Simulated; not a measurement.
# Glassy 91GeO2-6Al2O3-3Sc2O3 (mol %) (102 atoms) in motion, part 2 of 2

Aim: follow glassy 91GeO2-6Al2O3-3Sc2O3 (mol %) (102 atoms) for a short time with forces from DFT, then look at structure and electrons in the last frame.

Kohn-Sham DFT, PBE, PAW (set soft_2), plane waves.

The cell: 29 Ge, 4 Al, 2 Sc and 67 O. The quench rate of 50 K/ps far exceeds what a furnace or splat quench reaches. The starting topology of bonds comes from the classical model. Only the Γ point is sampled, in a cell whose shortest periodic width is 11 Å.

So far, density (g/cm³): step 4 (local order late in the run) 3.81.

## 5. Single point at the last frame

The last frame is solved again with fuller output, to read the electronic structure of a thermally displaced geometry.

input.yaml reads:

```yaml
crystal:
  lattice:
    - [11.37571, 0.0, 0.0]
    - [0.0, 11.37571, 0.0]
    - [0.0, 0.0, 11.37571]
  atoms:
    - { symbol: Ge, position: [0.33705, 0.95558, 0.92526] }
    - { symbol: Ge, position: [0.13988, 0.8163, 0.09487] }
    - { symbol: Ge, position: [0.17206, 0.72917, 0.6079] }
    - { symbol: Ge, position: [0.76996, 0.55651, 0.01834] }
    - { symbol: Ge, position: [0.03375, 0.79971, 0.36464] }
    - { symbol: Ge, position: [0.92924, 0.43104, 0.21173] }
    - { symbol: Ge, position: [0.4513, 0.49838, 0.60053] }
    - { symbol: Ge, position: [0.96912, 0.19979, 0.87604] }
    - { symbol: Ge, position: [0.72587, 0.0671, 0.59276] }
    - { symbol: Ge, position: [0.19537, 0.3669, 0.91665] }
    - { symbol: Ge, position: [0.84333, 0.68558, 0.78801] }
    - { symbol: Ge, position: [0.53373, 0.71165, 0.03936] }
    - { symbol: Ge, position: [0.66024, 0.41288, 0.34391] }
    - { symbol: Ge, position: [0.05137, 0.51237, 0.70633] }
    - { symbol: Ge, position: [0.8069, 0.37467, 0.5988] }
    - { symbol: Ge, position: [0.29523, 0.5766, 0.11476] }
    - { symbol: Ge, position: [0.29018, 0.04379, 0.66197] }
    - { symbol: Ge, position: [0.92319, 0.05241, 0.43755] }
    - { symbol: Ge, position: [0.4228, 0.71169, 0.77837] }
    - { symbol: Ge, position: [0.92259, 0.95661, 0.96116] }
    - { symbol: Ge, position: [0.39252, 0.91332, 0.41499] }
    - { symbol: Ge, position: [0.53541, 0.179, 0.18474] }
    - { symbol: Ge, position: [0.51489, 0.22506, 0.66845] }
    - { symbol: Ge, position: [0.71769, 0.33324, 0.85154] }
    - { symbol: Ge, position: [0.64551, 0.73327, 0.59198] }
    - { symbol: Ge, position: [0.42608, 0.59648, 0.35713] }
    - { symbol: Ge, position: [0.68401, 0.9366, 0.1326] }
    - { symbol: Ge, position: [0.00499, 0.14257, 0.1853] }
    - { symbol: Ge, position: [0.09037, 0.22834, 0.58453] }
    - { symbol: Al, position: [0.27281, 0.0463, 0.20648] }
    - { symbol: Al, position: [0.66312, 0.9122, 0.41156] }
    - { symbol: Al, position: [0.95661, 0.91444, 0.69924] }
    - { symbol: Al, position: [0.44623, 0.21579, 0.92805] }
    - { symbol: Sc, position: [0.76127, 0.68173, 0.27815] }
    - { symbol: Sc, position: [0.16885, 0.47471, 0.41528] }
    - { symbol: O, position: [0.92948, 0.04143, 0.27934] }
    - { symbol: O, position: [0.05983, 0.47102, 0.28732] }
    - { symbol: O, position: [0.15424, 0.14426, 0.18444] }
    - { symbol: O, position: [0.16405, 0.44841, 0.78798] }
    - { symbol: O, position: [0.9541, 0.428, 0.61651] }
    - { symbol: O, position: [0.27882, 0.95293, 0.33095] }
    - { symbol: O, position: [0.91864, 0.28195, 0.20947] }
    - { symbol: O, position: [0.34991, 0.52238, 0.47937] }
    - { symbol: O, position: [0.74239, 0.23663, 0.62304] }
    - { symbol: O, position: [0.67724, 0.76346, 0.42569] }
    - { symbol: O, position: [0.77502, 0.6751, 0.9216] }
    - { symbol: O, position: [0.43958, 0.06278, 0.94813] }
    - { symbol: O, position: [0.30467, 0.26581, 0.89997] }
    - { symbol: O, position: [0.65415, 0.08115, 0.15734] }
    - { symbol: O, position: [0.40766, 0.10585, 0.20169] }
    - { symbol: O, position: [0.97713, 0.19418, 0.46937] }
    - { symbol: O, position: [0.50092, 0.34509, 0.5848] }
    - { symbol: O, position: [0.4072, 0.75273, 0.35656] }
    - { symbol: O, position: [0.76988, 0.42888, 0.46091] }
    - { symbol: O, position: [0.29927, 0.55483, 0.27868] }
    - { symbol: O, position: [0.42796, 0.52853, 0.74823] }
    - { symbol: O, position: [0.77681, 0.48288, 0.2489] }
    - { symbol: O, position: [0.53051, 0.9718, 0.37823] }
    - { symbol: O, position: [0.37633, 0.16879, 0.67238] }
    - { symbol: O, position: [0.01504, 0.2287, 0.71855] }
    - { symbol: O, position: [0.69295, 0.90745, 0.57267] }
    - { symbol: O, position: [0.343, 0.9566, 0.55143] }
    - { symbol: O, position: [0.02322, 0.83706, 0.9814] }
    - { symbol: O, position: [0.75968, 0.05769, 0.43612] }
    - { symbol: O, position: [0.90146, 0.52186, 0.07878] }
    - { symbol: O, position: [0.53884, 0.78202, 0.69686] }
    - { symbol: O, position: [0.92193, 0.69878, 0.34292] }
    - { symbol: O, position: [0.17315, 0.33368, 0.51105] }
    - { symbol: O, position: [0.55132, 0.86483, 0.07388] }
    - { symbol: O, position: [0.56112, 0.52867, 0.31376] }
    - { symbol: O, position: [0.78339, 0.68099, 0.64318] }
    - { symbol: O, position: [0.60095, 0.28289, 0.28531] }
    - { symbol: O, position: [0.57782, 0.08842, 0.63579] }
    - { symbol: O, position: [0.57227, 0.25449, 0.82476] }
    - { symbol: O, position: [0.86515, 0.83869, 0.80813] }
    - { symbol: O, position: [0.68563, 0.42815, 0.97548] }
    - { symbol: O, position: [0.19207, 0.67902, 0.06964] }
    - { symbol: O, position: [0.772, 0.93438, 0.00542] }
    [... 18 atom lines left out ...]
    - { symbol: O, position: [0.24967, 0.46373, 0.01844] }
    - { symbol: O, position: [0.95515, 0.10489, 0.03894] }
    - { symbol: O, position: [0.89284, 0.03387, 0.61757] }
    - { symbol: O, position: [0.7317, 0.86506, 0.2599] }
    - { symbol: O, position: [0.14708, 0.08226, 0.61425] }
    - { symbol: O, position: [0.81563, 0.22265, 0.8814] }
kpoints:
  mp_grid: { grid: [1, 1, 1] }
hamiltonian:
  xc: pbe
scf:
  occupations: { method: gaussian, width: 0.025 }
output:
  forces: true
  stress: true
  populations: true
  dos:
    method: { smearing: { sigma: 0.1 } }
    de: 0.1
    projected: { site_lists: { Al: [Al], Ge: [Ge], O: [O], Sc: [Sc] } }
  eigenvalues: true
  write_density: true
  write_potential: true
  volumetric_format: npy
```

Started as:

```
$ dft run input.yaml --threads 4 --pin off --max-ram 8192MiB --backend cpu --events-out ev --progress --plain --runs-dir out
```

Elapsed: 24 s, on 4 threads of Intel Xeon Platinum 8175M at 2.50GHz (Skylake/Cascade Lake), shared host; peak memory 2.4 GiB.

Read from the output:

| Property | Result |
| --- | --- |
| free energy | -168993.5636 eV |
| free energy per atom | -1656.7996 eV/atom |
| SCF cycles | 10 |
| pressure | -0.002667 GPa |
| r.m.s. force component | 1.095 eV/Å |
| longest force | 5.226 eV/Å |
| Fermi energy | 5.056 eV |
| gap (highest filled to lowest empty level) | 1.589 eV |
| spilling of the projection | 0.005177 |

Length of the force by element:

| element | coordination | atoms | mean length of the force (eV/Å) | spread | least | most |
| --- | --- | --- | --- | --- | --- | --- |
| Al | all | 4 | 1.76 | 0.476 | 1.14 | 2.32 |
| Ge | all | 29 | 2.16 | 0.793 | 0.905 | 4.60 |
| O | all | 67 | 1.42 | 0.933 | 0.189 | 5.23 |
| Sc | all | 2 | 1.75 | 0.289 | 1.46 | 2.04 |

Löwdin charges by element (they lack the spilled electrons, 0.043 e an atom on average):

| element | coordination | atoms | mean charge (e) | spread | least | most |
| --- | --- | --- | --- | --- | --- | --- |
| Al | all | 4 | 1.34 | 0.0232 | 1.30 | 1.37 |
| Ge | all | 29 | 1.56 | 0.0413 | 1.49 | 1.64 |
| O | all | 67 | -0.731 | 0.0323 | -0.815 | -0.669 |
| Sc | all | 2 | 1.37 | 0.0077 | 1.37 | 1.38 |

Density of states as counts of states in windows of 1 eV (from the Fermi level), total and the larger projections:

| from (eV) | to (eV) | total | O p | Ge p | Ge s | O s |
| --- | --- | --- | --- | --- | --- | --- |
| -18 | -17 | 41.8 | 0.4 | 5.1 | 0.6 | 33.2 |
| -17 | -16 | 4.6 | 0.0 | 0.3 | 0.1 | 3.8 |
| -16 | -11 | 0.0 | 0.0 | 0.0 | 0.0 | 0.0 |
| -11 | -10 | 10.0 | 5.6 | 0.3 | 3.5 | 0.5 |
| -10 | -9 | 15.0 | 8.4 | 0.7 | 4.7 | 1.0 |
| -9 | -8 | 17.5 | 10.3 | 1.3 | 4.2 | 1.3 |
| -8 | -7 | 14.3 | 9.1 | 1.5 | 2.3 | 0.9 |
| -7 | -6 | 34.0 | 24.8 | 6.6 | 0.7 | 0.6 |
| -6 | -5 | 38.7 | 29.1 | 6.7 | 0.5 | 0.9 |
| -5 | -4 | 49.0 | 39.2 | 5.5 | 0.5 | 1.9 |
| -4 | -3 | 67.7 | 60.2 | 3.4 | 0.4 | 1.6 |
| -3 | -2 | 93.9 | 88.3 | 1.8 | 0.3 | 1.0 |
| -2 | -1 | 57.1 | 54.7 | 0.7 | 0.1 | 0.4 |
| -1 | 0 | 4.9 | 4.7 | 0.1 | 0.0 | 0.0 |
| 0 | 1 | 2.0 | 0.5 | 0.1 | 0.9 | 0.4 |
| 1 | 2 | 3.2 | 1.0 | 0.3 | 1.3 | 0.4 |
| 2 | 3 | 16.4 | 4.0 | 1.6 | 5.4 | 1.9 |
| 3 | 4 | 26.7 | 5.8 | 2.8 | 6.0 | 2.0 |
| 4 | 5 | 19.0 | 4.7 | 3.9 | 4.8 | 1.7 |

Between -26 and -18 eV lie 378 more states.

The levels nearest the highest filled one (over half full), pooled over k-points and spins:

| level less the highest filled one (eV) | occupation |
| --- | --- |
| -0.464 | 2 |
| -0.425 | 2 |
| -0.333 | 2 |
| -0.281 | 2 |
| -0.073 | 2 |
| 0 | 2 |
| 1.59 | 0 |
| 2.57 | 0 |
| 2.74 | 0 |
| 3.08 | 0 |
| 3.28 | 0 |
| 3.40 | 0 |

Valence density in the ab plane at fractional z = 0.426, with atoms of Ge and Al and Sc and O within 0.2 Å of it. It is the smooth field of the valence electrons, not physical close to the nuclei.

Values in e/Å³, 13 rows by 16 columns, each cell a mean:
```
 1  0  0  0  0  2  9  1  2  1  0  0  0  0  0  1
 1  0  0  0  0  2 10  1  0  0  0  0  0  0  0  1
 1  1  1  0  0  0  1  0  0  0  3  3  0  0  0  0
 0  1  5  1  0  0  1  0  0  0  2  2  0  0  0  0
 0  0  1  0  0  0  0  0  0  0  0  0  0  0  0  0
 0  0  0  0  0  1  1  0  0  0  0  0  0  0  0  0
 0  1  5  3  0  1  1  0  0  0  0  0  1  0  0  0
 0  0  2  1  0  0  0  0  0  0  0  1  3  1  0  0
 0  0  0  0  0  0  0  0  0  0  0  0  0  0  0  0
 0  0  0  0  0  0  0  0  0  0  0  0  0  0  0  1
 1  0  0  0  0  0  0  0  0  0  0  0  0  0  0  2
 0  0  0  0  0  0  0  0  0  0  0  1  2  1  3  2
 0  0  0  0  0  0  0  0  1  0  0  2  4  1 10  7
```
Columns run along a (11.4 Å), rows up along b (11.4 Å). Atoms in or near the plane, at fractional coordinates: Ge at (0.92, 0.05), Ge at (0.39, 0.91), Al at (0.66, 0.91), Sc at (0.17, 0.47), O at (0.68, 0.76), O at (0.76, 0.06).

Electrostatic potential energy in the ab plane at fractional z = 0.426, with atoms of Ge and Al and Sc and O within 0.2 Å of it. With pseudopotentials it is smooth inside the atoms' cores, unlike the true potential.

Ten even steps from '0' (-32 eV) to '9' (11 eV), each cell a mean:
```
78999999987422564366555688886567
36899999984100156675675578998886
45899999984100268875565578999986
54679999987534689987655789999987
32468999999888899998512699999986
44541269999988999998200399999987
87730049999998999999633799999998
99974489999988889999999999999999
99999999999865578999999999999999
99998888998753358999999999999999
99875456887555578999999999999999
98741003686467888999989999999999
98730001688889999988777745899999
99752014789999999987656301699999
99887667899999999987666645899999
99999889999999999998778899999999
99999999999999999999999999999999
99999999999999999999999999999999
69999999999999999999999999999964
59999999999999999999999999999852
89999999999999999999999999987656
78999999999999999999998413762013
68999999999999999999997000440001
78999999999877887788877424751003
```
Columns run along a (11.4 Å; values clipped at the 3rd and 97th percentile), rows up along b (11.4 Å). Atoms in or near the plane, at fractional coordinates: Ge at (0.92, 0.05), Ge at (0.39, 0.91), Al at (0.66, 0.91), Sc at (0.17, 0.47), O at (0.68, 0.76), O at (0.76, 0.06).

Mean Löwdin charges: Al +1.34, Ge +1.56, O -0.73, Sc +1.37 e (they miss 0.52 % of the electrons, so they add up to more than the cell's charge). The largest share in the top eV of filled states is O p (97 % of the projected weight), and in the lowest eV of empty states Ge s (45 % of the projected weight).

Local excerpt of 15 atoms (numbers count through the whole input) about O81, which bears the longest force; x, y, z are measured from there.

| atom | x | y | z | distance (Å) | bonds | Löwdin charge (e) | Fx | Fy | Fz (eV/Å) |
| --- | --- | --- | --- | --- | --- | --- | --- | --- | --- |
| O81 | 0.00 | 0.00 | 0.00 | 0.00 | 2 | -0.74 | 4.21 | -3.08 | 0.28 |
| Ge11 | -1.36 | 0.89 | -0.05 | 1.63 | 4 | 1.61 | -2.81 | 3.42 | -1.25 |
| Ge14 | 1.00 | -1.08 | -0.98 | 1.77 | 4 | 1.58 | -1.70 | -0.84 | 0.47 |
| O46 | -2.14 | 0.77 | 1.47 | 2.70 | 2 | -0.70 | -0.54 | -0.84 | 0.54 |
| O71 | -2.04 | 0.84 | -1.70 | 2.79 | 2 | -0.72 | -0.22 | -0.70 | 0.33 |
| O75 | -1.11 | 2.63 | 0.17 | 2.86 | 2 | -0.77 | 0.86 | 1.53 | -1.23 |
| O40 | -0.10 | -2.04 | -2.01 | 2.86 | 2 | -0.74 | 0.23 | -0.30 | -0.85 |
| O79 | 1.13 | 2.29 | -1.35 | 2.89 | 2 | -0.78 | 0.61 | 0.11 | 0.62 |
| O39 | 2.29 | -1.81 | -0.05 | 2.92 | 2 | -0.73 | -0.08 | 0.10 | -0.23 |
| O82 | 1.78 | -0.28 | -2.31 | 2.93 | 3 | -0.72 | 0.33 | -1.09 | -0.05 |
| O80 | -2.31 | -2.12 | -0.65 | 3.20 | 2 | -0.75 | -0.99 | 2.18 | 1.54 |
| Ge4 | -2.20 | -0.58 | 2.57 | 3.43 | 4 | 1.55 | -2.79 | -0.22 | -0.18 |
| O63 | 0.68 | 2.61 | 2.15 | 3.45 | 2 | -0.70 | 1.19 | -0.21 | 1.97 |
| Ge3 | 2.38 | 1.38 | -2.10 | 3.46 | 4 | 1.55 | -0.14 | 0.62 | -2.07 |
| O65 | -0.70 | -0.97 | 3.25 | 3.47 | 2 | -0.73 | 2.87 | -0.70 | 0.81 |

The column of bonds counts only the pairs O-Ge within 2.27 Å, O-Al within 2.33 Å, O-Sc within 2.76 Å; other neighbours, such as metal atoms beside each other in a compound, aren't counted, and periodic images can show an atom twice.

## 6. Results

```
mean temperature, second half                                : 638.6 K
temperature swing, second half                               : 37.34 K
slope of the conserved energy against time, by least squares : 0.0076 meV/atom/ps
free energy per atom                                         : -1656.7996 eV/atom
pressure                                                     : -0.002667 GPa
r.m.s. force component                                       : 1.095 eV/Å
gap (highest filled to lowest empty level)             : 1.589 eV
wall time of the 3 DFT runs                                  : 28 min
```

**Reading.** Over the second half of 180 fs the temperature averages 639 K with swings of 37 K r.m.s. The conserved energy stays within 0.11 meV/atom, peak to peak. The mean temperature of 639 K lies well off the 300 K of the input: without a thermostat, the energy that the start releases heats the cell. The run spans 0.18 ps, too short for its means to be equilibrium values. Counting bonds to Ge and Al alone, not to Sc, 85 % of the oxygens join two of these atoms and 4 % one; 10 % join three. The highest filled and lowest empty levels differ by 1.59 eV (at Γ alone); a semilocal functional tends to put such gaps too low. In a disordered cell it changes from sample to sample, and tail or defect levels can set it.

Caveats: The pressure of a single frame lacks the kinetic term, about 0.61 GPa here.

[Logs are printed without paths, hosts, clocks, repeated set-up lines and the standing remarks that a program may print on its own settings, such as how far it seeks lower states.]

[Hosts, paths, dates, database ids (printed as entryN), source tags and the programs' standing remarks are cut or masked in the printed files.]
